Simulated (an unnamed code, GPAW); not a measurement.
## Li chain with an H atom bridging one bond: current against bias, fitted and tested on a withheld row

System: Li chain with an H atom bridging one bond, 12 Li and 1 H in the cell. Cell as run: a = 9.000, b = 9.000, c = 35.600 Å, angles 90.0, 90.0, 90.0°, 13 atoms.

Method: unnamed-code plane waves; relaxation of the junction with the lead ends held; GPAW LCAO, PAW setups; Landauer transmission from Green's functions with principal layers (ASE), zero bias (GPAW 26.7.0). Settings shared by all rows: DZP basis, PBE, grid spacing 0.2 Å, smearing width 0.1 eV, energies (-2, 2, 0.025) eV, broadening 0.0001 eV, 1×1×2 SCF mesh, 13 k-points along the leads, period 8.85 Å, temperature 300 K. The run had no spin polarisation, so a magnetic state, which chains and small molecules with open shells often have, wasn't tested. The currents use the zero-bias T(E) throughout, which holds only while the bias is small against the distance to the nearest feature.

Current through one cell, from the zero-bias transmission. not self-consistent under bias; the bias window is split evenly.

The table, with one value held back:

```
bias (V)  current (μA)
     0.1         0.161
     0.2         0.322
     0.5             ?
       1         1.505
     1.5         2.205
       2         2.963
```

Q: Fit the rows given and predict the current at bias = 0.5 V.

**Law.** With a transmission fixed at zero bias and a window split evenly, the current is odd in the bias: the first term is the conductance and the next ones follow the change of the transmission across the window. In symbols, I = c1 V + c3 V³ + c5 V⁵, with current in μA.

**Fit.** Least squares on 5 rows gives c1 = 1.57297, c3 = -0.076837 and c5 = 0.013505.

| bias (V) | computed | fit | computed − fit |
| --- | --- | --- | --- |
| 0.1 | 0.161 | 0.1572 | 0.0038 |
| 0.2 | 0.322 | 0.3140 | 0.0080 |
| 1 | 1.505 | 1.5096 | -0.0046 |
| 1.5 | 2.205 | 2.2027 | 0.0023 |
| 2 | 2.963 | 2.9634 | -0.0004 |

In this fit the linear term is a conductance of 0.0203 G₀ (G₀ = 77.48 μS).

**Prediction.** At bias = 0.5 V the law predicts 0.7773 μA. The computed value is 0.792 μA, 0.0147 above the prediction (1.9 % of it). The row lies between fitted rows, so this is an interpolation. The miss is 3.2 times the rms residual of the fit, 0.0046.

Measured cost: 60 s on 1 thread of Intel Xeon Platinum 8259CL at 2.50GHz (Skylake/Cascade Lake), shared host (GPAW, transmission, PBE, LCAO, Li12H, 13 atoms, k-mesh 1×1×2, basis dzp, transverse mesh 1×1).

[Logs are printed without paths, hosts, clocks, repeated set-up lines and the standing remarks that a program may print on its own settings, such as how far it seeks lower states.]

[Hosts, paths, dates, database ids (printed as entryN), source tags and the programs' standing remarks are cut or masked in the printed files.]
